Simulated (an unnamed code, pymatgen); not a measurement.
# SrCr2H2: how the pattern answers vacancies on the Sr site 1

Space group P-3m1 (no. 164), a = 3.7378 Å, c = 5.4374 Å.

```
site  atom    x    y       z
  1a    Sr    0    0       0
  2d    Cr  2/3  1/3  0.5266
  2d     H  2/3  1/3  0.8262
```

The structure is made up (other elements in a known structure type) and was relaxed with DFT (PBEsol) in that symmetry; it need not be stable.

The pattern is calculated, not measured: kinematic powder X-ray diffraction, neutral independent atoms without anomalous dispersion, Lorentz-polarisation factor of an unpolarised beam without monochromator (pymatgen; isotropic B of 1.28 Å² (Sr), 1.43 Å² (Cr) and 2.24 Å² (H)). In this Laue class inequivalent planes fall at the same angle; a line is named by one strong member, which may differ between radiations.

Radiation: X-rays of λ = 0.7749 Å; lines of intensity 0.1 or more. Sites are counted in the order of the table. The series: vacancies on the Sr site 1. At x = 0.2 the mixed sites hold 0.8 Sr (multiplicity 1), and the other members scale with x.

Line positions don't change along the series; relative intensities do.

```
2θ (°)  hkl  x = 0   0.02    0.2
  8.17  001    1.7    2.1    8.0
 13.75  100    3.8    3.5    1.0
 16.02  011  100.0  100.0  100.0
 16.39  002   27.6   27.7   29.5
 21.45  102    5.0    4.8    3.5
 23.93  110   28.0   28.2   30.1
 24.69  003   <0.1   <0.1    0.1
 25.33  111    0.2    0.2    1.4
 27.70  200    0.7    0.6    0.2
 28.36  013   16.5   16.5   16.6
 28.93  201   15.1   15.1   15.0
 29.14  112   25.4   25.5   26.9
 32.35  022    1.4    1.3    0.9
 33.12  004    2.2    2.2    2.2
 36.02  104    1.9    1.8    1.7
 36.92  210    0.6    0.5    0.2
 37.44  203    5.5    5.5    5.5
 37.88  211   10.4   10.3   10.2
 40.64  212    1.2    1.1    0.8
 41.27  114    5.0    5.0    5.2
 42.09  300    2.9    2.9    3.1
 43.70  024    0.8    0.8    0.7
 44.15  015    2.5    2.5    2.5
 44.92  123    4.7    4.7    4.7
```

Among lines that reach an intensity of 2 and stay in both lists, at x = 0.2 001 rises most in proportion (1.7 to 8.0) and 100 falls most (3.8 to 1.0). Each list is scaled to its own strongest line, so a change of that line moves all others; ratios of lines are what counts.

Q: Read x from I(001) = 4.09, I(100) = 2.26.

The ratio I(001)/I(100) runs 0.455 at 0, 0.605 at 0.02, 8.091 at 0.2. The sample's 1.810 interpolates to 0.096 on a logarithmic scale of the ratio; the value used was 0.1.

The same ends with neutrons of λ = 1.494 Å (isotropic B of 1.2 Å² (Sr), 1.06 Å² (Cr) and 2.01 Å² (H)), 2θ from 5° to 80°, the lines of either list (24 at most); a dash means under 0.1:

| 2θ (°) | hkl | x = 0 | 0.2 |
| --- | --- | --- | --- |
| 15.79 | 001 | 4.9 | 11.7 |
| 26.68 | 100 | 19.7 | 15.6 |
| 31.16 | 101 | 100.0 | 100.0 |
| 31.90 | 002 | 30.3 | 31.8 |
| 42.05 | 102 | 16.8 | 19.9 |
| 47.12 | 110 | 6.7 | 5.4 |
| 48.68 | 003 | 2.2 | 1.8 |
| 50.01 | 111 | 2.7 | 6.5 |
| 54.97 | 200 | 4.2 | 3.3 |
| 56.37 | 013 | 10.8 | 9.6 |
| 57.57 | 021 | 28.1 | 27.9 |
| 58.03 | 112 | 53.0 | 55.6 |
| 64.98 | 022 | 6.5 | 7.7 |
| 66.67 | 004 | 4.8 | 4.8 |
| 70.08 | 113 | 5.7 | 4.5 |
| 73.17 | 014 | 1.1 | 0.6 |
| 75.26 | 210 | 4.3 | 3.2 |
| 76.45 | 203 | 6.2 | 5.6 |
| 77.49 | 211 | 30.8 | 30.5 |

Measured cost of this study's runs, whether or not they are used above (SrCr2H2), all on 4 threads of Intel Xeon Platinum 8375C at 2.90GHz (Ice Lake), shared host:

| program | run | level | atoms | k-mesh | cutoff | runs | wall time |
| --- | --- | --- | --- | --- | --- | --- | --- |
| pymatgen | X-ray powder pattern | – | – | – | – | 4 | 2.3 to 2.5 s each |
| pymatgen | neutron powder pattern | – | – | – | – | 2 | 1.7 to 2.5 s each |
| unnamed code | cell relaxation | PBEsol, spin-polarised | 5 | 7×7×6 | 420 eV | 1 | 48 s |

[Logs are printed without paths, hosts, clocks, repeated set-up lines and the standing remarks that a program may print on its own settings, such as how far it seeks lower states.]

[A formula made up here can match a known compound.]
